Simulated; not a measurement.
# Simulated STM of Pb(110)-(2x1)-O added row, part 2 of 4

What would an STM show on Pb(110)-(2x1)-O added row at several biases?

Plane-wave DFT, r2SCAN, built-in PAW (the session's first sound run).

So far, work function, upper face (eV): step 2 (relaxation) 3.67.

### Step 3. Band densities for the images

This step: plane-wave DFT, r2SCAN, built-in PAW; Tersoff-Hamann images.

In the Tersoff-Hamann model the current follows the density of the states between the Fermi level and the bias, at the tip's place. That density is a faint tail, so the mesh is dense, empty bands are added and converged tightly, and narrow windows give the spectrum.

Contents of input.yaml:

```yaml
crystal:
  lattice:
    - [4.95, 0.0, 0.0]
    - [0.0, 7.0003571337, 0.0]
    - [0.0, 0.0, 24.1003571337]
  atoms:
    - { symbol: Pb, position: [0.0, 0.0, 0.352691869] }
    - { symbol: Pb, position: [0.0, 0.5, 0.352691869] }
    - { symbol: Pb, position: [0.5, 0.25, 0.4253086055] }
    - { symbol: Pb, position: [0.5, 0.75, 0.4253086055] }
    - { symbol: Pb, position: [0.0, 0.0, 0.5016303885] }
    - { symbol: Pb, position: [0.0, 0.5, 0.4872583643] }
    - { symbol: Pb, position: [0.5, 0.2445527773, 0.5727193709] }
    - { symbol: Pb, position: [0.5, 0.7554472227, 0.5727193709] }
    - { symbol: Pb, position: [0.0, 0.0, 0.6413355619] }
    - { symbol: O, position: [0.5, 0.0, 0.6363029226] }
kpoints:
  mp_grid: { grid: [12, 10, 1] }
hamiltonian:
  xc: r2scan
scf:
  occupations: { method: fermi_dirac, width: 0.05 }
  convergence: { dr2_threshold: 1.0e-09 }
  n_extra_bands: 22
efield:
  axis: 3
  dipole_correction: true
  ramp_position: 0.97
  ramp_width: 0.06
output:
  band_densities:
    - { e_range: [-0.2, 0] }
    - { e_range: [-0.7, 0] }
    - { e_range: [-1.5, 0] }
    - { e_range: [0, 0.2] }
    - { e_range: [0, 0.7] }
    - { e_range: [0, 1.5] }
    - { e_range: [-2.0, -1.8] }
    - { e_range: [-1.8, -1.6] }
    - { e_range: [-1.6, -1.4] }
    - { e_range: [-1.4, -1.2] }
    - { e_range: [-1.2, -1.0] }
    - { e_range: [-1.0, -0.8] }
    - { e_range: [-0.8, -0.6] }
    - { e_range: [-0.6, -0.4] }
    - { e_range: [-0.4, -0.2] }
    - { e_range: [0.2, 0.4] }
    - { e_range: [0.4, 0.6] }
    - { e_range: [0.6, 0.8] }
    - { e_range: [0.8, 1.0] }
    - { e_range: [1.0, 1.2] }
    - { e_range: [1.2, 1.4] }
    - { e_range: [1.4, 1.6] }
    - { e_range: [1.6, 1.8] }
    - { e_range: [1.8, 2.0] }
  band_residual_tolerance: 0.0001
  dos: { projected: true, e_range: [-5, 4] }
  write_potential: true
  write_density: true
  volumetric_format: npy
```

Command:

```
$ dft run input.yaml --threads 4 --pin off --max-ram 6144MiB --backend cpu --events-out ev --progress --plain --runs-dir out
```

Numbers of over 12 decimals in the logs are rounded to 6 here.

The program printed:

```text
[...]
Crystal: 10 atoms, lattice volume = 835.120 Å³
Basis set: ecut = 500 eV, 21141 PW (Γ), exchange–correlation on 160×216×720 points (64 copies of the dense FFT grid, shifted against one another)
Bands: 88, of which v1, the nominal top of the filled ones, is band 66 counted from 1 (65 counted from 0)
Symmetry: 4 space group operations
[...]
k-points: 42 of 120
[...]
SCF iter   1: F=—  HF=-107853.224344 eV  |F-HF|=—  |Δ(HF+E_count)|=         —  Δρ=5.47e-3  dr2=1.82e0  dr2_τ=7.10e-2  ethr=1.77e-3  p=0.038 e·Å  D=8.20e-3 V/Å  ΔV_dip=-0.20 eV  dr2_dipole=6.73e-1  V_vac-E_F(+/−)=3.51/3.70 eV  ⟨swp⟩=7.0  Hψ=17813  notcnv=0  defer=267
[...]
SCF iter  15: F=-107853.199563 eV  HF=-107853.199563 eV  |F-HF|=3.20e-10  |Δ(HF+E_count)|=  2.91e-11  Δρ=5.03e-8  dr2=2.69e-10  dr2_τ=1.04e-12  ethr=1.00e-12  p=-0.006 e·Å  D=-1.20e-3 V/Å  ΔV_dip=0.03 eV  dr2_dipole=1.94e-11  V_vac-E_F(+/−)=3.61/3.58 eV  ⟨swp⟩=7.3  Hψ=10454  notcnv=0
SCF 1 converged in 15 iterations: F = -107853.199563 eV  dr2 = 2.69e-10
[...]
WARN: The input density's exchange-correlation potential varies sharply where the density is thin. Do not read a vacuum level from v_tot or v_xc, or from such a field of the output density. On a cell that repeats whose density bears no net charge and no dipole along the vacuum's axis use v_es (v_loc + v_h of the components); under efield.dipole_correction with no amplitude use v_es + v_field, which holds any external [...]
SCF converged after 15 iterations
an eigenvalue changed by more than its tolerance at an iteration that met the thresholds in force, so the SCF went on 2 times, its first undamped step at iteration 12: the last check found none over its tolerance
Free energy (F): -107853.199563 eV
[...]
Internal energy: -107853.151016 eV  (E = F + TS)
E sigma→0 (E₀):  -107853.175289 eV
Entropy (-TS):   -0.048547 eV (-4.855 meV/atom)
Fermi energy:    1.253222 eV
Dipole field:    D = -0.001199 V/Å  (p = -0.005535 e·Å, saw-weighted, corrected)
Work function:   Φ+ = 3.6060 eV   Φ− = 3.5771 eV
[...]
--- Band table (eV; the first three rows and the last of 42) ---
  k-point 0: bands = [... 62 lower, 0.2328, 0.5371, 0.5913, 0.9912, 1.8310, 2.0759, 2.1294, 2.3313, ... 18 higher]
  k-point 1: bands = [... 62 lower, 0.3476, 0.5512, 0.6156, 1.1407, 1.4903, 1.7885, 2.3569, 2.4440, ... 18 higher]
  k-point 2: bands = [... 62 lower, 0.5383, 0.5806, 0.6560, 0.9529, 1.5258, 1.7264, 2.3718, 2.3837, ... 18 higher]
  k-point 41: bands = [... 62 lower, -0.0706, 0.2587, 0.2770, 0.4449, 1.2358, 1.6124, 1.9495, 2.3676, ... 18 higher]
--- Band densities, each state counted as filled ---
  window                                       electrons  max residual (eV)  cut levels
  e_range: [-0.2, 0]                            0.800000             1.1e-6           0
  e_range: [-0.7, 0]                            2.666667             1.2e-6           0
  e_range: [-1.5, 0]                            7.883333             1.4e-6           0
  e_range: [0, 0.2]                             1.616667             2.2e-6           0
  e_range: [0, 0.7]                             4.783333             4.3e-6           0
  e_range: [0, 1.5]                             8.600000             7.1e-6           0
  e_range: [-2, -1.8]                           1.033333             1.0e-6           0
  e_range: [-1.8, -1.6]                         0.916667             1.0e-6           0
  e_range: [-1.6, -1.4]                         1.000000             1.0e-6           0
  e_range: [-1.4, -1.2]                         0.933333             8.3e-7           0
  e_range: [-1.2, -1]                           1.533333             1.4e-6           0
  e_range: [-1, -0.8]                           1.516667             1.1e-6           0
  e_range: [-0.8, -0.6]                         1.216667             1.3e-6           0
  e_range: [-0.6, -0.4]                         0.516667             1.2e-6           0
  e_range: [-0.4, -0.2]                         0.666667             1.0e-6           0
  e_range: [0.2, 0.4]                           1.600000             2.2e-6           0
  e_range: [0.4, 0.6]                           1.183333             4.3e-6           0
  e_range: [0.6, 0.8]                           0.666667             3.3e-6           0
  e_range: [0.8, 1]                             1.066667             3.5e-6           0
  e_range: [1, 1.2]                             0.950000             7.1e-6           0
  e_range: [1.2, 1.4]                           0.783333             3.6e-6           0
  e_range: [1.4, 1.6]                           1.450000             3.2e-6           0
  e_range: [1.6, 1.8]                           0.950000             4.7e-6           0
  e_range: [1.8, 2]                             2.183333             5.5e-6           0
```

Wall time 2.6 min (4 threads of AMD EPYC 9R14 (Zen 4), shared host); peak memory 4.7 GiB; 10 min of CPU time.

In the SCF lines HF is the Harris–Foulkes energy and dr2 the Hartree energy of the density residual, in eV; the loop may stop once dr2 is under the threshold and the program's other checks hold. Hψ counts applications of the Hamiltonian.

This step gave:

| Property | Result |
| --- | --- |
| energy at zero smearing | -107853.1753 eV |
| work function, upper face | 3.606 eV |
| work function, lower face | 3.577 eV |
| dipole along the normal | -0.005535 e·Å |
| decay constant at -0.2 V | 1.081 Å⁻¹ |
| decay constant at -0.7 V | 1.126 Å⁻¹ |
| decay constant at -1.5 V | 1.191 Å⁻¹ |
| decay constant at +0.2 V | 1.106 Å⁻¹ |
| decay constant at +0.7 V | 1.030 Å⁻¹ |
| decay constant at +1.5 V | 0.9362 Å⁻¹ |
| step between the vacuum levels | 0.02890 eV |

Tip height over the top atom over a1 and a2. Constant current at the density 5.027e-04 e/Å^3, sample bias +1.5 V.

Values in Å, 12 rows by 16 columns, each cell a mean:
```
3.57 3.55 3.50 3.42 3.28 3.14 2.97 2.83 2.76 2.85 3.00 3.16 3.33 3.43 3.51 3.55
3.45 3.43 3.37 3.29 3.15 3.00 2.84 2.69 2.62 2.71 2.86 3.03 3.20 3.31 3.39 3.43
3.23 3.21 3.15 3.07 2.92 2.77 2.61 2.47 2.42 2.49 2.64 2.80 2.97 3.08 3.16 3.21
2.90 2.88 2.82 2.74 2.60 2.47 2.35 2.25 2.22 2.27 2.36 2.49 2.65 2.75 2.84 2.89
2.46 2.44 2.40 2.34 2.25 2.18 2.13 2.09 2.08 2.10 2.13 2.19 2.27 2.35 2.41 2.45
2.15 2.13 2.11 2.09 2.06 2.04 2.03 2.02 2.02 2.02 2.03 2.04 2.06 2.09 2.12 2.14
2.25 2.24 2.21 2.17 2.12 2.08 2.06 2.05 2.04 2.05 2.06 2.09 2.13 2.17 2.21 2.24
2.66 2.64 2.58 2.51 2.39 2.29 2.21 2.15 2.13 2.16 2.22 2.31 2.43 2.52 2.60 2.64
3.06 3.04 2.98 2.90 2.76 2.61 2.46 2.35 2.30 2.36 2.49 2.64 2.80 2.91 3.00 3.05
3.34 3.32 3.27 3.18 3.04 2.89 2.72 2.57 2.51 2.60 2.75 2.92 3.09 3.20 3.28 3.32
3.51 3.49 3.44 3.36 3.22 3.08 2.91 2.76 2.70 2.78 2.94 3.10 3.27 3.37 3.45 3.50
3.59 3.57 3.52 3.44 3.31 3.16 3.00 2.85 2.79 2.88 3.03 3.19 3.35 3.45 3.53 3.57
```
Columns: a1 from 0 to 0.95; rows upwards: a2 from 0 to 0.963.

Tip height over the top atom over a1 and a2. Constant current at the density 1.548e-07 e/Å^3, sample bias -0.2 V.

Ten even steps from '_' (4.69 Å) to '@' (5.15 Å):
```
@@%%%%##**++==::..______..::==++**##%%%%
@@@@%%%%##++==--....__....--==++##%%%%@@
@@@@@@%%##**++--::......::--++**##%%@@@@
@@@@@@%%##**++==--::::::--==++**##%%@@@@
@@@@@@%%%%##++==--::::::--==++##%%%%@@@@
@@@@@@%%%%##**++==------==++**##%%%%@@@@
@@@@@@%%%%##**++==------==++**##%%%%@@@@
@@@@@@%%%%##**++==------==++**##%%%%@@@@
@@@@@@%%####**++====--====++**####%%@@@@
@@%%%%%%##****++====--====++****##%%%%%%
%%%%%%####**++++==------==++++**####%%%%
%%%%%%####**++====------====++**####%%%%
%%%%####****++====------====++****####%%
%%%%####****++====------====++****####%%
%%%%%%####**++====------====++**####%%%%
%%%%%%####**++++==------==++++**####%%%%
@@%%%%%%##****++====--====++****##%%%%%%
@@@@@@%%####**++====--====++**####%%@@@@
@@@@@@%%%%##**++==------==++**##%%%%@@@@
@@@@@@%%%%##**++==------==++**##%%%%@@@@
@@@@@@%%%%##**++==------==++**##%%%%@@@@
@@@@@@%%%%##++==--::::::--==++##%%%%@@@@
@@@@@@%%##**++==--::::::--==++**##%%@@@@
@@@@@@%%##**++--::......::--++**##%%@@@@
@@@@%%%%##++==--....__....--==++##%%%%@@
@@%%%%##**++==::..______..::==++**##%%%%
@@%%%%##**++==::..______..::==++**##%%%%
```
Columns: a1 from 0 to 0.95; rows upwards: a2 from 0 to 0.963.

Tip height over the top atom over a1 and a2. Constant current at the density 3.680e-05 e/Å^3, sample bias -0.7 V.

Values in Å, 12 rows by 16 columns, each cell a mean:
```
3.40 3.38 3.32 3.22 3.05 2.84 2.60 2.40 2.33 2.43 2.64 2.88 3.11 3.24 3.33 3.39
3.38 3.36 3.30 3.21 3.05 2.87 2.63 2.39 2.28 2.43 2.67 2.90 3.11 3.23 3.32 3.37
3.31 3.29 3.23 3.15 3.00 2.83 2.62 2.40 2.29 2.44 2.66 2.86 3.05 3.16 3.24 3.29
3.16 3.14 3.09 3.01 2.87 2.72 2.55 2.38 2.31 2.41 2.58 2.75 2.91 3.02 3.10 3.14
2.93 2.91 2.87 2.79 2.67 2.55 2.42 2.31 2.27 2.33 2.44 2.57 2.71 2.81 2.88 2.92
2.77 2.75 2.70 2.64 2.53 2.43 2.33 2.25 2.23 2.27 2.35 2.45 2.57 2.65 2.71 2.75
2.82 2.80 2.76 2.69 2.58 2.47 2.36 2.27 2.24 2.29 2.38 2.49 2.61 2.70 2.77 2.81
3.03 3.01 2.96 2.89 2.76 2.62 2.47 2.34 2.29 2.36 2.50 2.65 2.80 2.90 2.97 3.02
3.23 3.21 3.16 3.08 2.94 2.78 2.59 2.40 2.31 2.43 2.62 2.81 2.98 3.10 3.17 3.22
3.35 3.33 3.27 3.19 3.03 2.86 2.64 2.39 2.27 2.43 2.68 2.89 3.08 3.20 3.29 3.33
3.40 3.37 3.32 3.22 3.06 2.86 2.62 2.39 2.30 2.43 2.66 2.90 3.11 3.24 3.33 3.38
3.40 3.38 3.32 3.22 3.04 2.83 2.59 2.40 2.35 2.43 2.63 2.87 3.10 3.24 3.33 3.39
```
Columns: a1 from 0 to 0.95; rows upwards: a2 from 0 to 0.963.

Tip height over the top atom over a1 and a2. Constant current at the density 9.809e-05 e/Å^3, sample bias -1.5 V.

Ten even steps from '0' (2.00 Å) to '9' (3.55 Å):
```
99998765433345678999
99998765433345678999
99988765432345678899
99887764322234677889
88887654311134567888
88776653210123566778
77766543200023456677
66665432100012345666
55554332100012334555
44443321000001233444
43332211000001122333
33222110000000112223
22221110000000111222
22221110000000111222
33222110000000112223
43332211000001122333
44443321000001233444
55554332100012334555
66665432100012345666
77766543200023456677
88776653210123566778
88887654311134567888
99887764322234677889
99988765432345678899
99998765433345678999
99998765433345678999
99998775433345778999
```
Columns: a1 from 0 to 0.95; rows upwards: a2 from 0 to 0.963.

Density over a1 and a2. Constant height 5 Å over the top atom, sample bias +0.2 V.

Values in units of 1e-6 e/Å³, 12 rows by 16 columns, each cell a mean:
```
1.2 1.2 1.1 1.0 0.8 0.6 0.5 0.4 0.4 0.4 0.5 0.6 0.8 1.0 1.1 1.2
1.1 1.1 1.0 0.9 0.7 0.6 0.5 0.4 0.4 0.4 0.5 0.6 0.7 0.9 1.0 1.1
0.9 0.9 0.8 0.7 0.6 0.5 0.4 0.3 0.3 0.4 0.4 0.5 0.6 0.7 0.8 0.9
0.7 0.7 0.6 0.6 0.5 0.4 0.3 0.3 0.3 0.3 0.3 0.4 0.5 0.6 0.6 0.7
0.5 0.5 0.5 0.4 0.4 0.3 0.3 0.2 0.2 0.3 0.3 0.3 0.4 0.4 0.5 0.5
0.4 0.4 0.4 0.4 0.3 0.3 0.2 0.2 0.2 0.2 0.3 0.3 0.3 0.4 0.4 0.4
0.5 0.5 0.4 0.4 0.3 0.3 0.3 0.2 0.2 0.2 0.3 0.3 0.3 0.4 0.4 0.5
0.6 0.6 0.5 0.5 0.4 0.3 0.3 0.3 0.3 0.3 0.3 0.4 0.4 0.5 0.5 0.6
0.8 0.8 0.7 0.6 0.5 0.4 0.4 0.3 0.3 0.3 0.4 0.4 0.6 0.6 0.7 0.8
1.0 1.0 0.9 0.8 0.6 0.5 0.4 0.4 0.3 0.4 0.4 0.5 0.7 0.8 0.9 1.0
1.2 1.1 1.0 0.9 0.7 0.6 0.5 0.4 0.4 0.4 0.5 0.6 0.8 0.9 1.1 1.2
1.3 1.2 1.1 1.0 0.8 0.6 0.5 0.4 0.4 0.4 0.5 0.6 0.8 1.0 1.1 1.2
```
Columns: a1 from 0 to 0.95; rows upwards: a2 from 0 to 0.963.

The local density of states 4 A over the top atom by energy, zero at the Fermi level; values in e/(Å³ eV):

```tsv
energy (eV)	mean over the cell	over O (atom 10)	over Pb (atom 9)
-1.90	2.7e-6	4.7e-7	1.3e-5
-1.70	1.9e-6	9.2e-7	8.4e-6
-1.50	2.9e-6	2.3e-6	1.1e-5
-1.30	2.0e-6	1.2e-6	7.4e-6
-1.10	5.0e-6	3.2e-6	1.7e-5
-0.90	1.3e-5	4.7e-6	5.9e-5
-0.70	9.1e-6	6.3e-6	3.0e-5
-0.50	2.0e-6	6.2e-7	3.9e-6
-0.30	4.8e-6	2.6e-6	9.4e-6
-0.10	6.6e-6	2.6e-6	1.0e-5
0.10	2.6e-5	1.3e-5	7.2e-5
0.30	6.2e-5	5.8e-5	1.8e-4
0.50	3.2e-5	2.5e-5	5.3e-5
0.70	1.3e-5	1.6e-5	3.5e-5
0.90	5.8e-5	8.0e-5	1.7e-4
1.10	9.8e-5	1.2e-4	2.6e-4
1.30	3.4e-5	3.1e-5	1.0e-4
1.50	1.0e-4	9.4e-5	3.1e-4
1.70	9.1e-5	5.8e-5	2.3e-4
1.90	2.9e-4	2.6e-4	7.1e-4
```

States from -0.2 to 0 eV. Table of planar mean of the window's density by height over the top atom:

```tsv
height over the top atom (Å)	planar mean of the window's density (e/Å³)
1.50	3.0e-4
1.75	1.8e-4
2.00	1.0e-4
2.25	6.1e-5
2.50	3.5e-5
2.75	2.0e-5
3.00	1.2e-5
3.25	6.7e-6
3.50	3.9e-6
3.75	2.3e-6
4.00	1.3e-6
4.25	7.7e-7
4.50	4.5e-7
4.75	2.6e-7
5.00	1.5e-7
5.25	9.1e-8
5.50	5.4e-8
5.75	3.2e-8
6.00	1.9e-8
6.25	1.1e-8
6.50	6.8e-9
6.75	4.2e-9
7.00	2.6e-9
```

Projected DOS per atom over height of the atomic layer and energy from the Fermi level. Layers: Pb2 Pb2 Pb2 Pb2 PbO from below.

Values in states/eV, 22 rows by 5 columns, each cell a mean:
```
0.51 0.64 0.75 0.65 0.33
0.57 0.73 0.77 0.66 0.31
0.57 0.61 0.54 0.55 0.30
0.92 0.84 0.66 0.83 0.47
1.13 0.78 0.66 0.92 0.52
0.98 0.73 0.56 0.88 0.63
0.53 0.46 0.31 0.60 0.45
0.59 0.42 0.41 0.45 0.33
0.89 0.44 0.44 0.56 0.52
1.13 0.48 0.66 0.62 0.64
0.38 0.25 0.28 0.32 0.26
0.66 0.52 0.61 0.47 0.57
0.91 0.71 0.71 0.58 0.39
0.53 0.51 0.56 0.32 0.23
0.65 0.65 0.67 0.45 0.76
0.64 0.75 0.67 0.45 0.33
0.48 0.68 0.56 0.32 0.43
0.22 0.39 0.30 0.35 0.92
0.08 0.19 0.26 0.37 1.09
0.06 0.11 0.18 0.66 1.56
0.00 0.00 0.00 0.02 0.32
0.00 0.00 0.01 0.03 0.47
```
Columns: height of the atomic layer (Å) from 8.5 to 15.4 (not evenly spaced); rows upwards: energy from the Fermi level (eV) from -4.97 to 3.92.

Band density in the cb plane at fractional x = 0.500, with atoms of Pb and O within 0.2 Å of it.

Values in units of 1e-2 Å⁻³, 10 rows by 16 columns, each cell a mean:
```
0.0 0.0 0.1 0.3 0.2 0.1 0.3 0.2 0.9 0.9 0.0 0.0 0.0 0.0 0.0 0.0
0.0 0.0 0.1 0.3 0.2 0.1 0.3 0.2 0.1 0.1 0.0 0.0 0.0 0.0 0.0 0.0
0.0 0.0 0.1 0.2 0.2 0.1 0.1 0.4 0.1 0.0 0.0 0.0 0.0 0.0 0.0 0.0
0.0 0.0 0.1 0.2 0.3 0.1 0.1 0.2 0.2 0.0 0.0 0.0 0.0 0.0 0.0 0.0
0.0 0.0 0.1 0.2 0.3 0.2 0.1 0.2 0.1 0.0 0.0 0.0 0.0 0.0 0.0 0.0
0.0 0.0 0.1 0.2 0.3 0.2 0.1 0.2 0.2 0.0 0.0 0.0 0.0 0.0 0.0 0.0
0.0 0.0 0.1 0.2 0.3 0.1 0.1 0.2 0.2 0.0 0.0 0.0 0.0 0.0 0.0 0.0
0.0 0.0 0.1 0.3 0.2 0.1 0.2 0.4 0.1 0.0 0.0 0.0 0.0 0.0 0.0 0.0
0.0 0.0 0.1 0.3 0.2 0.1 0.3 0.2 0.2 0.1 0.0 0.0 0.0 0.0 0.0 0.0
0.0 0.0 0.1 0.3 0.2 0.1 0.3 0.1 1.3 1.2 0.0 0.0 0.0 0.0 0.0 0.0
```
Columns run along c (16.0 Å, from fractional 0.27 to 0.94 of the cell), rows up along b (7.0 Å). Atoms in or near the plane, at fractional coordinates: Pb at (0.43, 0.25), Pb at (0.43, 0.75), Pb at (0.57, 0.24), Pb at (0.57, 0.76), O at (0.64, 0.00).

Band density in the cb plane at fractional x = 0.500, with atoms of Pb and O within 0.2 Å of it.

Ten steps, logarithmic in the rise over the least value, from '0' (0.00 Å⁻³) to '9' (0.15 Å⁻³), each cell a mean:
```
00011223333332223444314899631000000000000000
00011233444433233444323576420000000000000000
00011234544443333443322233210000000000000000
00011234444434333434532211000000000000000000
00011234444434433324543321000000000000000000
00011234434444432223443321000000000000000000
00011223333344432112234321000000000000000000
00011123334444332212333321000000000000000000
00011122333444332222233211000000000000000000
00011122333444332222232211000000000000000000
00011122334444332222333221000000000000000000
00011123333444432112344321000000000000000000
00011223434444432212334421000000000000000000
00011234444534432224543321000000000000000000
00011234444434433324542211000000000000000000
00011234544334333443322222100000000000000000
00011234454443333444322455310000000000000000
00011223444432233444324798521000000000000000
00011223333322223444215899631000000000000000
```
Columns run along c (16.0 Å, from fractional 0.27 to 0.94 of the cell), rows up along b (7.0 Å). Atoms in or near the plane, at fractional coordinates: Pb at (0.43, 0.25), Pb at (0.43, 0.75), Pb at (0.57, 0.24), Pb at (0.57, 0.76), O at (0.64, 0.00).

Band density in the cb plane at fractional x = 0.500, with atoms of Pb and O within 0.2 Å of it.

Ten steps, logarithmic in the rise over the least value, from '0' (0.00 Å⁻³) to '9' (0.48 Å⁻³), each cell a mean:
```
00011223333332223444215899631000000000000000
00011233444443333444313566421000000000000000
00011234443444433443322233210000000000000000
00011234444445443434433221000000000000000000
00011234444545543324443321000000000000000000
00012234434445443223444431000000000000000000
00112234433345432112344431000000000000000000
00112233333444332112344321000000000000000000
00112233333333322112333321000000000000000000
00112233333333322112333221000000000000000000
00112233333333322112343321000000000000000000
00112233433444432112344421000000000000000000
00112234433445432123334431000000000000000000
00012234444545543224444431000000000000000000
00011234444445543324433321000000000000000000
00011234444445444433322222100000000000000000
00011234444444333444322454310000000000000000
00011223344333233444314788531000000000000000
00011223333322223443215999741000000000000000
```
Columns run along c (16.0 Å, from fractional 0.27 to 0.94 of the cell), rows up along b (7.0 Å). Atoms in or near the plane, at fractional coordinates: Pb at (0.43, 0.25), Pb at (0.43, 0.75), Pb at (0.57, 0.24), Pb at (0.57, 0.76), O at (0.64, 0.00).

By hand: a state at energy E under a flat barrier decays with κ = 0.512 √(barrier in eV) Å⁻¹. For the window at +0.2 V the mean barrier is 3.61 − (+0.10) = 3.51 eV, so κ = 0.96 Å⁻¹ for states at the zone centre; the fit gives 1.11 Å⁻¹. It is larger, as for states with momentum along the surface, which decay faster.

Over the biases and setpoints the corrugation runs from 0.46 to 1.6 Å.

(Part 2 of 4 ends here.)

[Logs are printed without paths, hosts, clocks, repeated set-up lines and the standing remarks that a program may print on its own settings, such as how far it seeks lower states.]

[Hosts, paths, dates, database ids (printed as entryN), source tags and the programs' standing remarks are cut or masked in the printed files.]
